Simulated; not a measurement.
# 1T-NiTe2 monolayer in a perpendicular field, part 2 of 2

What dipole does a perpendicular field induce in the 1T-NiTe2 monolayer? A positive field points along +c.

Plane-wave DFT, PBE-D3(BJ), built-in PAW.

So far. Step 2 (Relaxation): The lattice constant a goes from 3.780 to 3.669 Å.

## Step 3: Atoms held, field 0

A sawtooth potential applies the field, turning back in the middle of the vacuum. With the dipole correction the typed value is the field outside the slab. The induced dipole is small, so the SCF threshold is tight.

The cell differs from the one that the last finished run ended in (c 36.004 → 20.869 Å).

Input file input.yaml:

```yaml
crystal:
  lattice:
    - [3.6694849302, 0.0, 0.0]
    - [-1.8347424651, 3.1778671684, 0.0]
    - [0.0, 0.0, 20.8693356327]
  atoms:
    - { symbol: Te, position: [0.6666666667, 0.3333333333, 0.4312547442] }
    - { symbol: Ni, position: [0.0, 0.0, 0.5] }
    - { symbol: Te, position: [0.3333333333, 0.6666666667, 0.5687452558] }
kpoints:
  mp_grid: { grid: [12, 12, 1] }
  band_path:
    path: [[0, 0, 0], [0.5, 0, 0], [0.33333333, 0.33333333, 0], [0, 0, 0]]
    npoints: 16
hamiltonian:
  xc: pbe
  dispersion: d3bj
scf:
  occupations: { method: fermi_dirac, width: 0.02585 }
  convergence: { dr2_threshold: 1.0e-10 }
efield:
  axis: 3
  dipole_correction: true
  ramp_position: 0.97
  ramp_width: 0.06
  amplitude: 0
output:
  dos: { projected: true, e_range: [-6, 5] }
  write_potential: true
  write_density: true
  volumetric_format: npy
  elf: true
```

The run is started by

```sh
dft run input.yaml --threads 2 --pin off --max-ram 3072MiB --backend cpu --events-out ev --progress --plain --runs-dir out
```

Numbers of over 12 decimals in the logs are rounded to 6 here.

Log:

```text
[...]
Crystal: 3 atoms, lattice volume = 243.360 Å³
Basis set: ecut = 420 eV, 4713 PW (Γ)
Bands: 30, of which v1, the nominal top of the filled ones, is band 25 counted from 1 (24 counted from 0)
Symmetry: 6 space group operations
k-points: 19 of 144 (time reversal used)
[...]
SCF iter   1: F=—  HF=-19801.035509 eV  |F-HF|=—  |Δ(HF+E_count)|=         —  Δρ=2.87e-3  dr2=2.19e-2  ethr=1.77e-3  p=0.000 e·Å  D=2.79e-14 V/Å  ΔV_dip=-0.00 eV  dr2_dipole=4.40e-8  V_vac-E_F(+/−)=4.47/4.47 eV  ⟨swp⟩=10.2  Hψ=3006  notcnv=0
efield: sawtooth ramp at fractional position 0.9700 (set: `efield.ramp_position`, or a place that a band, a saddle search or an elastic batch's reference lends), width 0.0600; the density the first Hamiltonian is built on has a dipole p = 0.000 e·Å; the dipole correction subtracts the counter field D = 2.79e-14 V/Å, which shifts the + side's vacuum level by -0.00 eV against the − side's; the planar-averaged density in the ramp window peaks in size at 1.5e-5 e/Å³
[...]
SCF iter   2: F=—  HF=-19801.033352 eV  |F-HF|=—  |Δ(HF+E_count)|=   2.16e-3  Δρ=2.13e-3  dr2=7.55e-3  ethr=4.37e-5  p=-0.000 e·Å  D=-1.62e-5 V/Å  ΔV_dip=0.00 eV  dr2_dipole=2.43e-8  V_vac-E_F(+/−)=4.47/4.47 eV  ⟨swp⟩=3.8  Hψ=1069  notcnv=0  defer=5
[...]
SCF iter  10: F=-19801.034005 eV  HF=-19801.034005 eV  |F-HF|=7.57e-10  |Δ(HF+E_count)|=   3.58e-9  Δρ=1.83e-7  dr2=6.38e-11  ethr=1.00e-12  p=-0.000 e·Å  D=-1.08e-8 V/Å  ΔV_dip=0.00 eV  dr2_dipole=9.96e-15  V_vac-E_F(+/−)=4.47/4.47 eV  ⟨swp⟩=6.4  Hψ=1803  notcnv=0
SCF 1 converged in 10 iterations: F = -19801.034005 eV  dr2 = 6.38e-11
[...]
NSCF: frozen V_eff on 49 k-points
efield: sawtooth ramp at fractional position 0.9700 (kept from the solve that this one continues, or follows in the run), width 0.0600; the density the first Hamiltonian is built on has a dipole p = -0.000 e·Å; the dipole correction subtracts the counter field D = -1.08e-8 V/Å, which shifts the + side's vacuum level by +0.00 eV against the − side's; the planar-averaged density in the ramp window peaks in size at 1.2e-5 e/Å³
WARN: The output density's exchange-correlation potential varies sharply where the density is thin. Do not read a vacuum level from v_tot or v_xc, or from such a field of the output density. On a cell that repeats whose density bears no net charge and no dipole along the vacuum's axis use v_es (v_loc + v_h of the components); under efield.dipole_correction with no amplitude use v_es + v_field, which holds any externa [...]
SCF converged after 10 iterations
Free energy (F): -19801.034005 eV
[...]
Internal energy: -19801.028202 eV  (E = F + TS)
E sigma→0 (E₀):  -19801.031104 eV
Entropy (-TS):   -0.005803 eV (-1.934 meV/atom)
Fermi energy:    0.250242 eV
Dipole field:    D = 0.000000 V/Å  (p = 0.000000 e·Å, saw-weighted, corrected)
Work function:   Φ+ = 4.4739 eV   Φ− = 4.4739 eV
Levels:          The Fermi level and band energies are counted from a zero that moves with the ramp; work functions are not
[...]
--- Band table (eV; the first three rows and the last of 19) ---
  k-point 0: bands = [... 21 lower, -1.6694, -0.9190, 1.0288, 1.0288, 2.1636, 2.1636, 3.9672, 4.3817, ... 1 higher]
  k-point 1: bands = [... 21 lower, -1.7078, -0.7905, 0.4471, 0.8268, 1.6411, 2.1123, 4.0925, 4.4728, ... 1 higher]
  k-point 2: bands = [... 21 lower, -1.8331, -0.6178, -0.4722, 0.3395, 0.7165, 1.9832, 4.4034, 4.7109, ... 1 higher]
  k-point 18: bands = [... 21 lower, -2.7063, -1.9877, -1.4249, -1.4249, 0.4462, 0.4462, 4.4212, 6.4602, ... 1 higher]
```

Run time: 25 s. Hardware: 2 threads of Arm Neoverse N1, shared host; peak memory 0.54 GiB.

Numbers from this step:

```yaml
energy_at_zero_smearing: -19801.0311 eV
work_function_upper_face: 4.474 eV
dipole_along_the_normal: 1.49e-7 e·Å
```

Running mean over a fixed 2.8 Å (it still follows the layers) of the planar mean; the ramp of the sawtooth is left out. The electron's electrostatic potential energy less the Fermi level by z:

```tsv
z (Å)	electron's electrostatic potential energy less the Fermi level (eV)
3.0	4.47
3.5	4.47
4.0	4.47
4.5	4.47
5.0	4.47
5.5	4.45
6.0	4.37
6.5	4.09
7.0	3.10
7.5	1.91
8.0	0.936
8.5	-0.816
9.0	-2.97
9.5	-4.78
10.0	-5.44
10.5	-5.63
11.0	-5.33
11.5	-4.42
12.0	-2.38
12.5	-0.301
13.0	1.26
13.5	2.16
14.0	3.44
14.5	4.21
15.0	4.40
15.5	4.45
16.0	4.47
16.5	4.47
17.0	4.47
17.5	4.47
```

The density of states has structure finer than the step of the table below, so its rows give means over 0.2 eV, whole bins alone (the curve runs from -6 to 1.99 eV). Peaks (eV: height): -4.81: 13.7, -3.68: 7.02, -3.38: 29.7, -3.02: 5.80, -2.17: 13.1, -1.78: 6.26, 0.70: 5.16.

Table of density of states by energy, zero at the Fermi level; means over each step:

```tsv
energy (eV)	density of states (states/eV a cell)
-5.8	1.03
-5.6	1.60
-5.4	0.924
-5.2	0.762
-5.0	1.46
-4.8	5.86
-4.6	3.62
-4.4	2.14
-4.2	1.43
-4.0	1.07
-3.8	1.98
-3.6	4.02
-3.4	10.1
-3.2	1.96
-3.0	3.03
-2.8	2.63
-2.6	4.74
-2.4	3.73
-2.2	8.36
-2.0	4.54
-1.8	4.96
-1.6	4.21
-1.4	3.08
-1.2	2.34
-1.0	2.56
-0.8	1.90
-0.6	1.37
-0.4	0.584
-0.2	0.847
0.0	2.24
0.2	2.19
0.4	3.27
0.6	3.16
0.8	2.45
1.0	2.46
1.2	2.10
1.4	1.67
1.6	0.847
1.8	0.548
```

Projected DOS per atom over height of the atomic layer and energy from the Fermi level. Layers: Te Ni Te from below.

Ten even steps from '0' (0.08 states/eV) to '9' (5.71 states/eV), each cell a mean:
```
000
000
101
111
111
101
000
101
111
131
141
090
050
020
161
131
000
101
313
000
000
000
```
Columns: height of the atomic layer (Å) from 9 to 11.9; rows upwards: energy from the Fermi level (eV) from -5.96 to 1.96.

The electronic bands at the labelled points (eV, zero at the Fermi level):

```tsv
point	band 22	band 23	band 24	band 25	band 26	band 27	band 28	band 29
Γ	-1.92	-1.17	0.78	0.78	1.91	1.91	3.72	4.13
halfway	-2.21	-1.43	-1.01	-0.49	0.17	1.58	4.26	4.71
M	-2.21	-2.12	-1.99	-1.82	0.73	1.35	3.19	5.18
halfway	-2.54	-2.17	-1.79	-1.64	0.28	0.64	4.13	5.74
K	-2.96	-2.24	-1.68	-1.68	0.20	0.20	4.17	6.21
halfway	-2.17	-1.52	-1.49	-0.67	0.27	0.84	4.84	4.91
Γ	-1.92	-1.17	0.78	0.78	1.91	1.91	3.72	4.13
```

Valence density in the ca plane at fractional y = 0.000, with atoms of Ni within 0.2 Å of it. It is the smooth field of the valence electrons, not physical close to the nuclei.

Ten steps, logarithmic in the rise over the least value, from '0' (0 e/Å³) to '9' (47 e/Å³), each cell a mean:
```
00000000000000000000013786200000000000000000
00000000000000000000001343100000000000000000
00000000000000000000011111110000000000000000
00000000000000000001111000111100000000000000
00000000000000000001111000111100000000000000
00000000000000000001111000111100000000000000
00000000000000000000111000111000000000000000
00000000000000000000001222100000000000000000
00000000000000000000012575200000000000000000
00000000000000000000014897310000000000000000
```
Columns run along c (16.0 Å, from fractional 0.08 to 0.85 of the cell), rows up along a (3.7 Å). Atoms in or near the plane, at fractional coordinates: Ni at (0.50, 0.00).

Electrostatic potential energy in the ca plane at fractional y = 0.000, with atoms of Ni within 0.2 Å of it. With pseudopotentials it is smooth inside the atoms' cores, unlike the true potential.

Ten even steps from '0' (-25 eV) to '9' (5 eV), each cell a mean:
```
99999999999999999999971000279999999999999999
99999999999999999999885101688999999999999999
99999999999999999988777767777889999999999999
99999999999999999986567888765689999999999999
99999999999999999875457898754579999999999999
99999999999999999876457888754679999999999999
99999999999999999987777888777789999999999999
99999999999999999998887424788899999999999999
99999999999999999999973000489999999999999999
99999999999999999999971000179999999999999999
```
Columns run along c (16.0 Å, from fractional 0.08 to 0.85 of the cell; values clipped at the 3rd and 97th percentile), rows up along a (3.7 Å). Atoms in or near the plane, at fractional coordinates: Ni at (0.50, 0.00).

ELF in the ca plane at fractional y = 0.000, with atoms of Ni within 0.2 Å of it. It is the smooth field of the valence electrons, not physical close to the nuclei.

Ten even steps from '0' (0.00) to '9' (0.69), each cell a mean:
```
00000000000000000012323575322210000000000000
00000000000000001134542343245421000000000000
00000000000000013567775323577765310000000000
00000000000000136898777434777898631000000000
00000000000000258998776435777899742000000000
00000000000000247998777435777899742000000000
00000000000000125788876434678887421000000000
00000000000000001345663232466543100000000000
00000000000000000012332454233210000000000000
00000000000000000001223796322100000000000000
```
Columns run along c (16.0 Å, from fractional 0.08 to 0.85 of the cell), rows up along a (3.7 Å). Atoms in or near the plane, at fractional coordinates: Ni at (0.50, 0.00).

The work function of the upper face is 4.47 eV.

## Step 4: Atoms held, field 0.1 V/Å

input.yaml: that of step 3 with these lines changed.

```diff
@@ -25,5 +25,4 @@
   ramp_width: 0.06
-  amplitude: 0
+  amplitude: 0.1
 output:
-  dos: { projected: true, e_range: [-6, 5] }
   write_potential: true
@@ -31,2 +30 @@
   volumetric_format: npy
-  elf: true
```

Log:

```text
[...]
Crystal: 3 atoms, lattice volume = 243.360 Å³
Basis set: ecut = 420 eV, 4713 PW (Γ)
Bands: 30, of which v1, the nominal top of the filled ones, is band 25 counted from 1 (24 counted from 0)
Symmetry: 6 space group operations
k-points: 19 of 144 (time reversal used)
[...]
k-point 0: bands = [... 21 lower, -1.6703, -0.9198, 1.0280, 1.0280, 2.1629, 2.1629, 3.8612, 4.4474, ... 1 higher]
  k-point 1: bands = [... 21 lower, -1.7086, -0.7913, 0.4463, 0.8260, 1.6403, 2.1116, 3.9786, 4.5496, ... 1 higher]
  k-point 2: bands = [... 21 lower, -1.8339, -0.6187, -0.4728, 0.3387, 0.7157, 1.9824, 4.2802, 4.8013, ... 1 higher]
  k-point 18: bands = [... 21 lower, -2.7028, -1.9885, -1.4268, -1.4245, 0.4449, 0.4460, 4.4201, 6.4376, ... 1 higher]
[key lines of the parts left out:]
SCF converged after 12 iterations
Free energy (F): -19801.035868 eV
Fermi energy:    0.249490 eV
Dipole field:    D = 0.027694 V/Å  (p = 0.037245 e·Å, saw-weighted, corrected)
```

The job ended after 27 s (2 threads; peak memory 0.49 GiB).

The dipole is 0.0372 e·Å.

## Step 5: Atoms held, field -0.1 V/Å

input.yaml: that of step 4 with these lines changed.

```diff
@@ -25,3 +25,3 @@
   ramp_width: 0.06
-  amplitude: 0.1
+  amplitude: -0.1
 output:
```

Log:

```text
[...]
Crystal: 3 atoms, lattice volume = 243.360 Å³
Basis set: ecut = 420 eV, 4713 PW (Γ)
Bands: 30, of which v1, the nominal top of the filled ones, is band 25 counted from 1 (24 counted from 0)
Symmetry: 6 space group operations
k-points: 19 of 144 (time reversal used)
[...]
k-point 0: bands = [... 21 lower, -1.6703, -0.9198, 1.0280, 1.0280, 2.1629, 2.1629, 3.8612, 4.4474, ... 1 higher]
  k-point 1: bands = [... 21 lower, -1.7086, -0.7913, 0.4463, 0.8260, 1.6403, 2.1116, 3.9786, 4.5496, ... 1 higher]
  k-point 2: bands = [... 21 lower, -1.8339, -0.6187, -0.4728, 0.3387, 0.7157, 1.9824, 4.2802, 4.8013, ... 1 higher]
  k-point 18: bands = [... 21 lower, -2.7028, -1.9885, -1.4268, -1.4245, 0.4449, 0.4460, 4.4201, 6.4376, ... 1 higher]
[key lines of the parts left out:]
SCF converged after 12 iterations
Free energy (F): -19801.035868 eV
Fermi energy:    0.249490 eV
Dipole field:    D = -0.027693 V/Å  (p = -0.037244 e·Å, saw-weighted, corrected)
```

Elapsed: 27 s, on 2 threads; peak memory 0.49 GiB; 52 s of CPU time.

The dipole is -0.0372 e·Å.

## Step 6: Response, atoms held

This step: plane-wave DFT, PBE-D3(BJ), built-in PAW; response to a field along the normal, atoms held.

The dipoles give the slope, and the difference of two potentials shows where the field is screened.

This step gave:

```
equivalent conductor thickness p/(ε₀AE) : 5.779 Å
distance between the outer atoms        : 2.869 Å
```

Dipole of the cell against applied field:

```tsv
applied field (V/Å)	dipole of the cell (e·Å)
-0.1000	-0.0372
0.0000	1.5e-7
0.1000	0.0372
```

Local field over the applied field, running mean. From the potentials at -0.1 and 0.1 V/Å; running mean over 2.5 Å. Table of local field over applied field by z:

```tsv
z (Å)	local field over applied field
4.06	0.998
4.49	0.995
4.93	0.989
5.36	0.975
5.80	0.946
6.23	0.890
6.67	0.793
7.10	0.659
7.54	0.509
7.97	0.359
8.41	0.221
8.84	0.113
9.28	0.0486
9.71	0.0198
10.14	0.00650
10.72	0.00650
11.16	0.0198
11.59	0.0486
12.03	0.113
12.46	0.221
12.90	0.359
13.33	0.509
13.77	0.659
14.20	0.793
14.64	0.890
15.07	0.946
15.51	0.975
15.94	0.989
16.38	0.995
16.81	0.998
```

Electrons, planar mean, per unit field. The induced electron density by z:

```tsv
z (Å)	induced electron density (e/Å³ per V/Å)
4.06	9.6e-6
4.49	2.3e-5
4.93	5.5e-5
5.36	1.2e-4
5.80	2.7e-4
6.23	5.8e-4
6.67	0.00116
7.10	0.00214
7.54	0.00319
7.97	0.003
8.41	0.00111
8.84	6.4e-4
9.28	2.8e-4
9.71	1.9e-4
10.14	-1.4e-4
10.72	1.4e-4
11.16	-1.9e-4
11.59	-2.8e-4
12.03	-6.4e-4
12.46	-0.00111
12.90	-0.003
13.33	-0.00319
13.77	-0.00214
14.20	-0.00116
14.64	-5.8e-4
15.07	-2.7e-4
15.51	-1.2e-4
15.94	-5.5e-5
16.38	-2.3e-5
16.81	-9.6e-6
```

By hand: between -0.1 and 0.1 V/Å the dipole changes by 0.07449 e·Å, a slope of 0.3724 e·Å²/V. A perfect conductor of thickness t has p = ε₀AEt, so t = 180.95 × 0.3724 / 11.661 = 5.78 Å (e/ε₀ = 180.95 V·Å, A in Å²).

The induced dipole is that of a conductor 5.78 Å thick.

## Step 7: Results

```json
{
 "gap without field": "none",
 "work function, upper face": "4.47 eV",
 "equivalent conductor thickness, atoms held": "5.78 Å"
}
```

In words: The induced dipole equals that of a perfect conductor 5.78 Å thick, while the outer atoms lie 2.87 Å apart. There is no gap over 0.03 eV, with or without the field. The main runs have no spin polarisation; a magnetic state could lie lower and would change these results. Spin-orbit coupling is left out, which matters for the bands of elements this heavy.

[Logs are printed without paths, hosts, clocks, repeated set-up lines and the standing remarks that a program may print on its own settings, such as how far it seeks lower states.]

[Hosts, paths, dates, database ids (printed as entryN), source tags and the programs' standing remarks are cut or masked in the printed files.]

[Maps of the electrostatic potential energy from the program leave out the sawtooth potential of an applied field or a dipole correction, so their vacuum need not be flat; planar profiles and work functions include it.]

[The density of states shown here was stored with 400 of the rows of the run's finer table, so its peaks can read low, often by over a quarter, or be missed, and its means over a window can be off by a tenth or more.]
